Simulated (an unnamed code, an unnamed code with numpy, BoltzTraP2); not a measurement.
## Strain and the band edges of MgSnTe2 (invented, CuAu-ordered zincblende type)

Aim: how do the band edges of MgSnTe2 (invented, CuAu-ordered zincblende type) move and split under small strains? The cell was relaxed beforehand at this level; its volume lies 18.3 % over that of the starting entry.

Calculated with the unnamed code; DFT PBE, scalar-relativistic, plane waves, PAW.

Most raw output is cut from this account.

## (1) The structure

It takes space group P-4m2 (No. 115, tetragonal). The conventional cell has a = 4.793 Å, b = 4.793 Å, c = 7.037 Å, α = 90.00°, β = 90.00°, γ = 90.00°. Nearest to Mg lie 4 Te at 2.84 Å. Nearest to Sn lie 4 Te at 3.12 Å. Te has 2 Mg at 2.84 Å and 2 Sn at 3.12 Å nearest. Farther neighbours and most contacts between anions are not listed.

## (2) Tighter thresholds

The runs that follow take small differences, which need a base closer to rest than an ordinary relaxation gives.

Contents of input.yaml:

```yaml
crystal:
  lattice:
    - [4.793317422, 0.0, 0.0]
    - [0.0, 4.793317422, 0.0]
    - [0.0, 0.0, 7.0372987691]
  atoms:
    - { symbol: Mg, position: [0.0, 0.0, 0.0] }
    - { symbol: Sn, position: [0.5, 0.5, 0.5] }
    - { symbol: Te, position: [0.0, 0.5, 0.2168625354] }
    - { symbol: Te, position: [0.5, 0.0, 0.7831374646] }
kpoints:
  mp_grid: { grid: [8, 8, 6] }
hamiltonian:
  xc: pbe
scf:
  occupations: { method: fixed }
output:
  forces: true
  stress: true
  eigenvalues: true
relax:
  adjacent_minimum: "off"
  f_tol: 0.001
  max_steps: 60
  cell: { stress_tol: 0.01 }
```

Started as:

```sh
$ dft run input.yaml --threads 2 --pin off --max-ram 5120MiB --backend cpu --events-out ev --progress --plain --runs-dir out
```

It took 38 s on 2 threads of Intel Xeon 6975P-C (Granite Rapids), shared host; peak memory 0.64 GiB.

Relaxation path:

| step | energy less that of the first step (eV) | largest force component (eV/Å) | pressure (GPa) | volume (Å³) |
| --- | --- | --- | --- | --- |
| 1 | 0.0000 | 0.0006 | 0.00 | 161.69 |
| 2 | 0.0000 | 0.0002 | 0.00 | 161.69 |
| 3 | 0.0000 | 0.0012 | 0.00 | 161.67 |
| 4 | 0.0000 | 0.0003 | 0.00 | 161.67 |
| 5* | 0.0000 | 0.0003 | 0.00 | 161.67 |

Relaxation steps marked * repeat the geometry before them on a plane-wave basis chosen anew for their cell, so energy and pressure can jump there.

The run keeps the 8 symmetry operations that it works with, so distortions that break them were not tested.

| conventional cell, symmetrised | before | after | change |
| --- | --- | --- | --- |
| a (Å) | 4.793 | 4.790 | -0.1 % |
| b (Å) | 4.793 | 4.790 | -0.1 % |
| c (Å) | 7.037 | 7.047 | +0.1 % |
| volume (Å³/atom) | 40.42 | 40.42 | -0.0 % |

Numbers from this step:

| Quantity | Value |
| --- | --- |
| free energy | -21909.6168 eV |
| pressure | 3.85e-6 GPa |
| energy per atom | -5477.4042 eV |
| volume per atom | 40.42 Å³ |
| VBM k | -0.5, -0.5, -0.5 |
| CBM k | -0.5, -0.5, 0 |
| gap on the ground-state mesh | 0.5253 eV |
| direct gap on the ground-state mesh | 1.073 eV |

The cell shrank by 0.0 % in volume.

## (3) Effective masses

The curvature is taken from levels at small steps around each extremum, in 13 directions and at two step lengths.

Contents of input.yaml:

```yaml
crystal:
  lattice:
    - [4.7896742238, 0.0, 0.0]
    - [0.0, 4.7896742238, 0.0]
    - [0.0, 0.0, 7.0471064295]
  atoms:
    - { symbol: Mg, position: [0.0, 0.0, 0.0] }
    - { symbol: Sn, position: [0.5, 0.5, 0.5] }
    - { symbol: Te, position: [0.0, 0.5, 0.2168906222] }
    - { symbol: Te, position: [0.5, 0.0, 0.7831093778] }
kpoints:
  mp_grid: { grid: [8, 8, 6] }
hamiltonian:
  xc: pbe
scf:
  occupations: { method: gaussian, width: 0.01 }
  n_extra_bands: 10
output:
  eigenvalues: true
  eigenstates:
    kpoints:
      - [-0.5, -0.5, 0.0]
      - [-0.493901597, -0.5, 0.0]
      - [-0.5, -0.493901597, 0.0]
      - [-0.5, -0.5, 0.008972655]
      - [-0.495687778, -0.495687778, 0.0]
      - [-0.495687778, -0.504312222, 0.0]
      - [-0.495687778, -0.5, 0.006344625]
      - [-0.495687778, -0.5, -0.006344625]
      [... 257 more points cut here ...]
checkpoint:
  read: start.run
  write: ck
  compress: false
  write_wavefunctions: false
  write_every: 100000
```

The job ended after 35 s (2 threads; peak memory 1 GiB).

Numbers from this step:

| Quantity | Value |
| --- | --- |
| free energy | -21909.6169 eV |
| gap | 0.5254 eV |
| gap on the ground-state mesh | 0.5254 eV |
| least direct gap at the extrema | 1.073 eV |

Principal masses from central differences at 0.008 and 0.03 1/Å; none where several bands meet, where no mass tensor could be fitted or where the gap at the point is too small for a parabola. Band extrema:

| band | point | k1 | k2 | k3 | valleys in the zone | degeneracy | E - E_VBM (eV) | direct gap there (eV) | m1 (m_e) | m2 (m_e) | m3 (m_e) | DOS mass of one valley (m_e) | conductivity mass (m_e) | non-parabolicity (1/eV) |
| --- | --- | --- | --- | --- | --- | --- | --- | --- | --- | --- | --- | --- | --- | --- |
| conduction | M | -0.5 | -0.5 | 0 | 1 | 2 | 0.5254 | 1.78 | - | - | - | - | - | - |
| conduction | Z | 0 | 0 | -0.5 | 1 | 1 | 0.5767 | 1.073 | 0.313 | 0.313 | 0.384 | 0.335 | 0.334 | - |
| conduction | R | 0 | -0.5 | -0.5 | 2 | 1 | 0.7636 | 2.445 | 0.284 | 0.373 | 0.562 | 0.39 | 0.376 | - |
| valence | A | -0.5 | -0.5 | -0.5 | 1 | 1 | 0 | 1.784 | 0.201 | 0.674 | 0.674 | 0.45 | 0.378 | - |
| valence | (0.11,-0.5,0) | 0.107 | -0.5 | 0 | 4 | 1 | -0.2782 | 1.873 | 0.291 | 0.481 | 1.44 | 0.586 | 0.483 | - |

The refined gap is 0.525 eV, within a few meV of the value on the ground-state mesh. Spin–orbit coupling is left out, and with these heavy atoms it can move the edges and change the masses.

## (4) Strained cell: uniform, +0.5 %

Uniform scaling of the cell gives the volume potentials and the stiffness against it.

The cell differs from the one that the last finished run ended in (a 4.790 → 4.814 Å, b 4.790 → 4.814 Å, c 7.047 → 7.082 Å).

Contents of input.yaml:

```yaml
crystal:
  lattice:
    - [4.8136225949, 0.0, 0.0]
    - [0.0, 4.8136225949, 0.0]
    - [0.0, 0.0, 7.0823419616]
  atoms:
    - { symbol: Mg, position: [0.0, 0.0, 0.0] }
    - { symbol: Sn, position: [0.5, 0.5, 0.5] }
    - { symbol: Te, position: [0.0, 0.5, 0.2168906222] }
    - { symbol: Te, position: [0.5, 0.0, 0.7831093778] }
kpoints:
  mp_grid: { grid: [6, 6, 4] }
hamiltonian:
  xc: pbe
scf:
  occupations: { method: gaussian, width: 0.01 }
  n_extra_bands: 8
output:
  forces: true
  stress: true
  eigenvalues: true
  eigenstates:
    kpoints:
      - [0.5, 0.5, 0.0]
      - [0.0, 0.0, 0.5]
      - [0.0, 0.5, 0.5]
      - [0.5, 0.0, 0.5]
      - [0.5, 0.5, 0.5]
  write_potential: true
  volumetric_format: npy
relax:
  adjacent_minimum: "off"
  f_tol: 0.002
  max_steps: 30
```

The job ended after 12 s (2 threads; peak memory 0.56 GiB; 22 s of CPU time).

Hardly anything moved in the relaxation; the energy changed by under 0.2 meV an atom.

From the run's Fermi level; bands 1 to 28 are filled. Levels at the listed points:

| k1 | k2 | k3 | band 26 (eV) | band 27 (eV) | band 28 (eV) | band 29 (eV) | band 30 (eV) | band 31 (eV) |
| --- | --- | --- | --- | --- | --- | --- | --- | --- |
| 0.5 | 0.5 | 0 | -3.19 | -2.854 | -1.498 | 0.2859 | 0.2859 | 2.046 |
| 0 | 0 | 0.5 | -2.529 | -2.529 | -0.7739 | 0.3115 | 1.828 | 2.024 |
| 0 | 0.5 | 0.5 | -2.354 | -2.282 | -1.934 | 0.4881 | 1.476 | 2.095 |
| 0.5 | 0 | 0.5 | -2.354 | -2.282 | -1.934 | 0.4881 | 1.476 | 2.095 |
| 0.5 | 0.5 | 0.5 | -3.376 | -3.128 | -0.2858 | 1.508 | 1.508 | 2.439 |

The pressure is -0.41 GPa.

## (5) Strained cell: uniform, -0.5 %

The same strain reversed: the difference of the two runs gives the linear term.

The cell differs from the one that the last finished run ended in (a 4.814 → 4.766 Å, b 4.814 → 4.766 Å, c 7.082 → 7.012 Å).

input.yaml, as its differences from that of step 4:

```diff
@@ -2,5 +2,5 @@
   lattice:
-    - [4.8136225949, 0.0, 0.0]
-    - [0.0, 4.8136225949, 0.0]
-    - [0.0, 0.0, 7.0823419616]
+    - [4.7657258527, 0.0, 0.0]
+    - [0.0, 4.7657258527, 0.0]
+    - [0.0, 0.0, 7.0118708973]
   atoms:
```

The job ended after 12 s (2 threads; peak memory 0.55 GiB; 23 s of CPU time).

Hardly anything moved in the relaxation; the energy changed by under 0.2 meV an atom.

From the run's Fermi level; bands 1 to 28 are filled. Levels at the listed points:

| k1 | k2 | k3 | band 26 (eV) | band 27 (eV) | band 28 (eV) | band 29 (eV) | band 30 (eV) | band 31 (eV) |
| --- | --- | --- | --- | --- | --- | --- | --- | --- |
| 0.5 | 0.5 | 0 | -3.281 | -2.934 | -1.536 | 0.2383 | 0.2383 | 2.035 |
| 0 | 0 | 0.5 | -2.6 | -2.6 | -0.7435 | 0.3161 | 1.875 | 2.079 |
| 0 | 0.5 | 0.5 | -2.41 | -2.338 | -1.952 | 0.5138 | 1.49 | 2.125 |
| 0.5 | 0 | 0.5 | -2.41 | -2.338 | -1.952 | 0.5138 | 1.49 | 2.125 |
| 0.5 | 0.5 | 0.5 | -3.479 | -3.223 | -0.2382 | 1.535 | 1.535 | 2.449 |

The pressure is 0.45 GPa.

## (6) Strained cell: along x, +0.5 %

A stretch along x gives the potentials and stresses for that axis.

The cell differs from the one that the last finished run ended in (a 4.766 → 4.814 Å, b 4.766 → 4.790 Å, c 7.012 → 7.047 Å).

input.yaml, as its differences from that of step 5:

```diff
@@ -2,5 +2,5 @@
   lattice:
-    - [4.7657258527, 0.0, 0.0]
-    - [0.0, 4.7657258527, 0.0]
-    - [0.0, 0.0, 7.0118708973]
+    - [4.8136225949, 0.0, 0.0]
+    - [0.0, 4.7896742238, 0.0]
+    - [0.0, 0.0, 7.0471064295]
   atoms:
```

Wall time 23 s (2 threads); peak memory 0.61 GiB; 45 s of CPU time.

No atom moved by 0.005 Å in the relaxation.

From the run's Fermi level; bands 1 to 28 are filled. Levels at the listed points:

| k1 | k2 | k3 | band 26 (eV) | band 27 (eV) | band 28 (eV) | band 29 (eV) | band 30 (eV) | band 31 (eV) |
| --- | --- | --- | --- | --- | --- | --- | --- | --- |
| 0.5 | 0.5 | 0 | -3.218 | -2.881 | -1.511 | 0.2652 | 0.2732 | 2.045 |
| 0 | 0 | 0.5 | -2.57 | -2.547 | -0.7703 | 0.3068 | 1.832 | 2.037 |
| 0 | 0.5 | 0.5 | -2.392 | -2.321 | -1.951 | 0.4961 | 1.468 | 2.098 |
| 0.5 | 0 | 0.5 | -2.372 | -2.297 | -1.934 | 0.5046 | 1.481 | 2.108 |
| 0.5 | 0.5 | 0.5 | -3.409 | -3.162 | -0.2652 | 1.516 | 1.529 | 2.448 |

## (7) Strained cell: along x, -0.5 %

The opposite sign, so that central differences cancel the even orders.

The cell differs from the one that the last finished run ended in (a 4.814 → 4.766 Å).

input.yaml, as its differences from that of step 6:

```diff
@@ -2,3 +2,3 @@
   lattice:
-    - [4.8136225949, 0.0, 0.0]
+    - [4.7657258527, 0.0, 0.0]
     - [0.0, 4.7896742238, 0.0]
```

Run time: 22 s. Hardware: 2 threads; peak memory 0.61 GiB.

Hardly anything moved in the relaxation; the energy changed by under 0.2 meV an atom.

From the run's Fermi level; bands 1 to 28 are filled. Levels at the listed points:

| k1 | k2 | k3 | band 26 (eV) | band 27 (eV) | band 28 (eV) | band 29 (eV) | band 30 (eV) | band 31 (eV) |
| --- | --- | --- | --- | --- | --- | --- | --- | --- |
| 0.5 | 0.5 | 0 | -3.242 | -2.903 | -1.519 | 0.2557 | 0.2642 | 2.042 |
| 0 | 0 | 0.5 | -2.57 | -2.547 | -0.744 | 0.3263 | 1.873 | 2.062 |
| 0 | 0.5 | 0.5 | -2.366 | -2.293 | -1.932 | 0.5099 | 1.502 | 2.127 |
| 0.5 | 0 | 0.5 | -2.387 | -2.318 | -1.949 | 0.501 | 1.489 | 2.115 |
| 0.5 | 0.5 | 0.5 | -3.434 | -3.185 | -0.2557 | 1.517 | 1.531 | 2.445 |

## (8) Strained cell: along z, +0.5 %

A stretch along z gives the potentials and stresses for that axis.

The cell differs from the one that the last finished run ended in (a 4.766 → 4.790 Å, c 7.047 → 7.082 Å).

input.yaml, as its differences from that of step 7:

```diff
@@ -2,5 +2,5 @@
   lattice:
-    - [4.7657258527, 0.0, 0.0]
+    - [4.7896742238, 0.0, 0.0]
     - [0.0, 4.7896742238, 0.0]
-    - [0.0, 0.0, 7.0471064295]
+    - [0.0, 0.0, 7.0823419616]
   atoms:
```

The job ended after 13 s (2 threads; peak memory 0.54 GiB; 24 s of CPU time).

From the run's Fermi level; bands 1 to 28 are filled. Levels at the listed points:

| k1 | k2 | k3 | band 26 (eV) | band 27 (eV) | band 28 (eV) | band 29 (eV) | band 30 (eV) | band 31 (eV) |
| --- | --- | --- | --- | --- | --- | --- | --- | --- |
| 0.5 | 0.5 | 0 | -3.214 | -2.876 | -1.506 | 0.2769 | 0.2769 | 2.044 |
| 0 | 0 | 0.5 | -2.53 | -2.53 | -0.7482 | 0.331 | 1.869 | 2.049 |
| 0 | 0.5 | 0.5 | -2.348 | -2.278 | -1.932 | 0.4931 | 1.496 | 2.113 |
| 0.5 | 0 | 0.5 | -2.348 | -2.278 | -1.932 | 0.4931 | 1.496 | 2.113 |
| 0.5 | 0.5 | 0.5 | -3.4 | -3.151 | -0.2768 | 1.509 | 1.509 | 2.436 |

## (9) Strained cell: along z, -0.5 %

The cell differs from the one that the last finished run ended in (c 7.082 → 7.012 Å).

input.yaml, as its differences from that of step 8:

```diff
@@ -4,3 +4,3 @@
     - [0.0, 4.7896742238, 0.0]
-    - [0.0, 0.0, 7.0823419616]
+    - [0.0, 0.0, 7.0118708973]
   atoms:
```

Run time: 12 s. Hardware: 2 threads; peak memory 0.55 GiB; 24 s of CPU time.

From the run's Fermi level; bands 1 to 28 are filled. Levels at the listed points:

| k1 | k2 | k3 | band 26 (eV) | band 27 (eV) | band 28 (eV) | band 29 (eV) | band 30 (eV) | band 31 (eV) |
| --- | --- | --- | --- | --- | --- | --- | --- | --- |
| 0.5 | 0.5 | 0 | -3.256 | -2.912 | -1.528 | 0.248 | 0.248 | 2.039 |
| 0 | 0 | 0.5 | -2.599 | -2.599 | -0.7704 | 0.2967 | 1.835 | 2.054 |
| 0 | 0.5 | 0.5 | -2.415 | -2.342 | -1.955 | 0.5088 | 1.469 | 2.107 |
| 0.5 | 0 | 0.5 | -2.415 | -2.342 | -1.955 | 0.5088 | 1.469 | 2.107 |
| 0.5 | 0.5 | 0.5 | -3.454 | -3.2 | -0.2479 | 1.534 | 1.534 | 2.454 |

## (10) Deformation potentials

Levels of different cells share no zero. Differences between bands need none; single edges are taken against the potential at the nuclei and a deep semicore band.

This step: DFT PBE, scalar-relativistic, plane waves, PAW (unnamed code with numpy post-processing).

This step gave:

```yaml
modulus_for_uniform_scaling_voigt: 28.6 GPa
conduction_volume_potential: 2.848 eV, from the deepest semicore band
valence_volume_potential: -0.324 eV, from the deepest semicore band
longitudinal_constants: 34.4, 34.4, 37.1 GPa, along x, y and z of the run's Cartesian frame, ions relaxed
effective_acoustic_potentials: 2.79, 3.44 eV, electrons and holes, as the scattering model takes them: the volume part, with a shear part where a uniaxial potential or b and d were obtained; below cubic symmetry the r.m.s. over the strain directions that were run, each counted once
bulk_modulus: 28.1 GPa
volume_deformation_potential_of_the_gap: 3.172 eV, dE_gap/dlnV
pressure_coefficient_of_the_gap: -84.2 meV/GPa
```

Central differences at +-0.005; hydro per unit volume strain; mean over a degenerate set; potential at the nuclei: smooth potential under a Gaussian of 0.2 Å, mean over atoms; neither reference gives absolute potentials. Deformation, by row:

| strain | band | point | kx (Å⁻¹) | ky (Å⁻¹) | kz (Å⁻¹) | dE/d(strain), from the electrostatic potential at the nuclei (eV) | the same from the deepest semicore band (eV) | lowest branch less the mean (eV) | highest branch less the mean (eV) |
| --- | --- | --- | --- | --- | --- | --- | --- | --- | --- |
| hydro | conduction | M | -0.656 | -0.656 | 0 | 1.218 | 2.848 | 0 | 0 |
| hydro | conduction | Z | 0 | 0 | -0.446 | -0.52 | 1.11 | - | - |
| hydro | conduction | R | 0 | -0.656 | -0.446 | -1.225 | 0.405 | - | - |
| hydro | valence | A | -0.656 | -0.656 | -0.446 | -1.954 | -0.324 | - | - |
| xx | conduction | M | -0.656 | -0.656 | 0 | 1.676 | 3.649 | -0.831 | 0.831 |
| xx | conduction | Z | 0 | 0 | -0.446 | -1.202 | 0.771 | - | - |
| xx | conduction | R | 0 | -0.656 | -0.446 | -0.633 | 1.34 | - | - |
| xx | conduction | R | -0.656 | 0 | -0.446 | 1.116 | 3.089 | - | - |
| xx | valence | A | -0.656 | -0.656 | -0.446 | -0.195 | 1.778 | - | - |
| zz | conduction | M | -0.656 | -0.656 | 0 | 0.303 | 1.242 | 0 | 0 |
| zz | conduction | Z | 0 | 0 | -0.446 | 0.842 | 1.782 | - | - |
| zz | conduction | R | 0 | -0.656 | -0.446 | -4.154 | -3.215 | - | - |
| zz | valence | A | -0.656 | -0.656 | -0.446 | -5.475 | -4.535 | - | - |

One per cent more volume, by uniform scaling, moves the gap of 0.53 eV by +32 meV.

## (11) Results

| Property | Result |
| --- | --- |
| modulus for uniform scaling (Voigt) | 28.6 GPa |
| conduction volume potential | 2.848 eV, from the deepest semicore band |
| valence volume potential | -0.324 eV, from the deepest semicore band |
| longitudinal constants | 34.4, 34.4, 37.1 GPa, along x, y and z of the run's Cartesian frame, ions relaxed |
| effective acoustic potentials | 2.79, 3.44 eV, electrons and holes, as the scattering model takes them: the volume part, with a shear part where a uniaxial potential or b and d were obtained; below cubic symmetry the r.m.s. over the strain directions that were run, each counted once |
| bulk modulus | 28.1 GPa |
| volume deformation potential of the gap | 3.172 eV, dE_gap/dlnV |
| pressure coefficient of the gap | -84.2 meV/GPa |

**Reading.** The gap changes by 3.17 eV per unit of uniform volume strain, and by -84 meV per GPa of hydrostatic pressure. Uniform shrinking of the cell narrows the gap. Pressure strains the axes unevenly, so the pressure coefficient follows from the strain along each axis and is not the volume potential over the bulk modulus. Differences between bands need no reference. Shifts of a single edge depend on the reference, and neither one used here is absolute. The order of the valleys is fragile: by their volume potentials in PBE the Z valley drops below the M valley at a volume change of about +3.0 %. Spin–orbit coupling is left out, which can shift and split bands of the heavier elements. The structure was built on a prototype and is not known to exist; its stability against other structures was not tested. Below cubic symmetry pressure strains the axes unequally, so the pressure coefficient is built from the potentials along the axes and differs from −a/B.

[Launcher and loader lines and one remark on files are left out of these logs.]

[Logs are printed without paths, hosts, clocks, repeated set-up lines and the standing remarks that a program may print on its own settings, such as how far it seeks lower states.]

[Hosts, paths, dates, database ids (printed as entryN), source tags and the programs' standing remarks are cut or masked in the printed files.]
